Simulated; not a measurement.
# Hf(0001) / 3 layers Sc(0001) / Hf(0001): conductance against the length of the lead, part 2 of 2

A convergence study of Hf(0001) / 3 layers Sc(0001) / Hf(0001) over the length of the lead.

unnamed code; plane-wave DFT, PBE, PAW files; ballistic transport by layer matching (Landauer), zero bias.

So far, junction conductance per cell (G₀): step 2 (rung 3) 0.299. Also lead conductance per cell (G₀): step 2 0.649.

## (3) Rung 4 (continued)

Per spin. The transmission, zone mean by energy, zero at the Fermi level:

| energy (eV) | transmission, zone mean |
| --- | --- |
| -0.270 | 0.191 |
| -0.234 | 0.212 |
| -0.198 | 0.266 |
| -0.162 | 0.298 |
| -0.126 | 0.307 |
| -0.090 | 0.306 |
| -0.054 | 0.291 |
| -0.018 | 0.287 |
| 0.018 | 0.298 |
| 0.054 | 0.310 |
| 0.090 | 0.322 |
| 0.126 | 0.332 |
| 0.162 | 0.339 |
| 0.198 | 0.321 |
| 0.234 | 0.354 |
| 0.270 | 0.340 |

The conductance of the junction is 2.6e14 S/m², 0.35 % under the 2.6e14 S/m² of the last finished run, within the error estimates, leads' steps apart, of 20 and 20 %.

## (4) Rung 5

This rung of a ladder sets the length of the lead to 17 layers.

System of this step: Hf(0001) / 3 layers Sc(0001) / Hf(0001). The cell holds 20 atoms: 17 Hf and 3 Sc. Its edges and angles: a = 3.197 Å, b = 3.197 Å, c = 51.457 Å, α = 90.0°, β = 90.0°, γ = 120.0°. It derives from Hf and Sc. Regions: lead, 17 atoms (17 Hf); films, 3 atoms (3 Sc). The structure is stacked along c, and the current runs across the ab planes.

input.yaml

```yaml
crystal:
  lattice:
    - [3.1967, 0.0, 0.0]
    - [-1.59835, 2.7684234083, 0.0]
    - [0.0, 0.0, 51.4572226742]
  atoms:
    - { symbol: Hf, position: [0.3333333333, 0.6666666667, 0.0245728381] }
    - { symbol: Hf, position: [0.6666666667, 0.3333333333, 0.0737185142] }
    - { symbol: Hf, position: [0.3333333333, 0.6666666667, 0.1228641903] }
    - { symbol: Hf, position: [0.6666666667, 0.3333333333, 0.1720098664] }
    - { symbol: Hf, position: [0.3333333333, 0.6666666667, 0.2211555426] }
    - { symbol: Hf, position: [0.6666666667, 0.3333333333, 0.2703012187] }
    - { symbol: Hf, position: [0.3333333333, 0.6666666667, 0.3194468948] }
    - { symbol: Hf, position: [0.6666666667, 0.3333333333, 0.368592571] }
    - { symbol: Sc, position: [0.3333333333, 0.6666666667, 0.4205859933] }
    - { symbol: Sc, position: [0.6666666667, 0.3333333333, 0.4754271619] }
    - { symbol: Sc, position: [0.3333333333, 0.6666666667, 0.5302683305] }
    - { symbol: Hf, position: [0.6666666667, 0.3333333333, 0.5822617529] }
    - { symbol: Hf, position: [0.3333333333, 0.6666666667, 0.631407429] }
    - { symbol: Hf, position: [0.6666666667, 0.3333333333, 0.6805531052] }
    - { symbol: Hf, position: [0.3333333333, 0.6666666667, 0.7296987813] }
    - { symbol: Hf, position: [0.6666666667, 0.3333333333, 0.7788444574] }
    - { symbol: Hf, position: [0.3333333333, 0.6666666667, 0.8279901336] }
    - { symbol: Hf, position: [0.6666666667, 0.3333333333, 0.8771358097] }
    - { symbol: Hf, position: [0.3333333333, 0.6666666667, 0.9262814858] }
    - { symbol: Hf, position: [0.6666666667, 0.3333333333, 0.9754271619] }
kpoints:
  mp_grid: { grid: [11, 11, 1] }
hamiltonian:
  xc: pbe
scf:
  occupations: { method: fermi_dirac, width: 0.1 }
output:
  transmission:
    leads: [[0, 2]]
    kmesh: [18, 18]
    e_range: [-0.27, 0.27]
    de: 0.036
```

On the command line:

```console
$ dft run input.yaml --threads 4 --pin off --max-ram 8192MiB --backend cpu --events-out ev --progress --plain --runs-dir out
```

Numbers of over 12 decimals in the logs are rounded to 6 here.

Output:

```text
[...]
Crystal: 20 atoms, lattice volume = 455.387 Å³
Basis set: ecut = 420 eV, 8979 PW (Γ)
Bands: 285, of which v1, the nominal top of the filled ones, is band 238 counted from 1 (237 counted from 0)
Symmetry: 12 space group operations
[...]
k-points: 16 of 121 (time reversal used)
[...]
--- Transmission ---
  basis      : 85 plane waves across, 66 finite elements along
  points     : 37, standing for a mesh of 18 x 18
[...]
filled         : 23.6 meV under the level at which it is neutral
    channels       : 6.481481e-1 a spin
[...]
slowest decay  : 0.0098 /Å at (0.2222, 0.2222)
  junction   : crystal 0 to crystal 0, -0.70 to 45.70 Å
    transmission   : 2.979215e-1 a spin
[...]
resistance     : 2.0878e-3 Ω µm² beyond half of each lead's own
[key lines of the parts left out:]
SCF converged after 13 iterations
Free energy (F): -273670.789206 eV
Fermi energy:    18.094728 eV
```

It took 1.7 min on 4 threads of Intel Xeon Platinum 8488C (Sapphire Rapids), shared host; peak memory 3.5 GiB.

This step gave:

| Item | Value |
| --- | --- |
| free energy | -273670.7892 eV |
| energy at zero smearing | -273670.4549 eV |
| Fermi energy | 18.09 eV |
| step of the lead's potential | 1.3 meV |
| ballistic conductance of the lead | 5.72e14 S/m² |
| estimated errors of the lead's conductance | 0, 12.4, 2.4 % (band edges, k-mesh, distance from neutral) |
| lead conductance per cell | 0.6534 G₀ |
| junction conductance per cell | 0.2978 G₀ |
| estimated errors of the junction's conductance | 0.3, 0.7, 19.8, 0.8, 1.6 % (energy step, band edges, k-mesh, leads' steps, distance from neutral) |
| area resistance that the stack adds (contact term taken off, spin by spin) | 2.088 fΩ m² |

The conductance of the junction is 2.6e14 S/m², 0.088 % under the 2.6e14 S/m² of the last finished run, within the error estimates, leads' steps apart, of 20 and 20 %.

## (5) All levels side by side

Times are for 4 threads of Intel Xeon Platinum 8488C (Sapphire Rapids), shared host. The series side by side:

| no. | rung (layers) | conductance of the junction (S/m²) | area resistance that the stack adds (contact term taken off, spin by spin) (fΩ m²) | time | memory (GiB) |
| --- | --- | --- | --- | --- | --- |
| 1 | 9 | 2.62e14 | 2.061 | 42 s | 1.5 |
| 2 | 13 | 2.61e14 | 2.082 | 68 s | 2.3 |
| 3 | 17 | 2.61e14 | 2.088 | 1.7 min | 3.5 |

The runs together. The transmission, zone mean by energy, zero at the Fermi level:

| energy (eV) | 9 | 13 | 17 |
| --- | --- | --- | --- |
| -0.270 | 0.190 | 0.191 | 0.191 |
| -0.234 | 0.212 | 0.212 | 0.212 |
| -0.198 | 0.265 | 0.266 | 0.267 |
| -0.162 | 0.296 | 0.298 | 0.298 |
| -0.126 | 0.307 | 0.307 | 0.307 |
| -0.090 | 0.306 | 0.306 | 0.306 |
| -0.054 | 0.292 | 0.291 | 0.291 |
| -0.018 | 0.289 | 0.287 | 0.287 |
| 0.018 | 0.298 | 0.298 | 0.298 |
| 0.054 | 0.311 | 0.310 | 0.310 |
| 0.090 | 0.323 | 0.322 | 0.322 |
| 0.126 | 0.333 | 0.332 | 0.332 |
| 0.162 | 0.340 | 0.339 | 0.338 |
| 0.198 | 0.321 | 0.321 | 0.321 |
| 0.234 | 0.341 | 0.354 | 0.356 |
| 0.270 | 0.339 | 0.340 | 0.340 |

## (6) Results

| Property | Result |
| --- | --- |
| conductance, length of the lead 9 | 0.2618×10¹⁵ S/m² |
| conductance, length of the lead 13 | 0.2609×10¹⁵ S/m² |
| conductance, length of the lead 17 | 0.2607×10¹⁵ S/m² |

What this shows: Over the ladder the conductance spans 0.44 %. Distance from the last rung (17, 1.7 min): 9: 0.44 % in 42 s; 13: 0.088 % in 68 s. From 9 on, every rung lies within 2 % of the last, at 41 % of its time. The area resistance, a difference of two terms and so more sensitive, spans 2.06 to 2.09 fΩ m² over the rungs at advised settings. The last rung is a reference, not a proven limit, and errors from the settings that all rungs share don't show in this ladder. Spin-orbit coupling is left out, which matters for Hf. A lead's potential steps by up to 34 meV from period to period, which the log calls too much, so longer leads could move the result. The program's error estimate for the conductance, leads' steps apart, is near 20 %. The program's estimate of the error from the leads' steps alone runs to 23 %. Sc(0001) is compressed by 3.4 % in plane to fit Hf(0001), at its own atomic volume.

[Logs are printed without paths, hosts, clocks, repeated set-up lines and the standing remarks that a program may print on its own settings, such as how far it seeks lower states.]

[Hosts, paths, dates, database ids (printed as entryN), source tags and the programs' standing remarks are cut or masked in the printed files.]
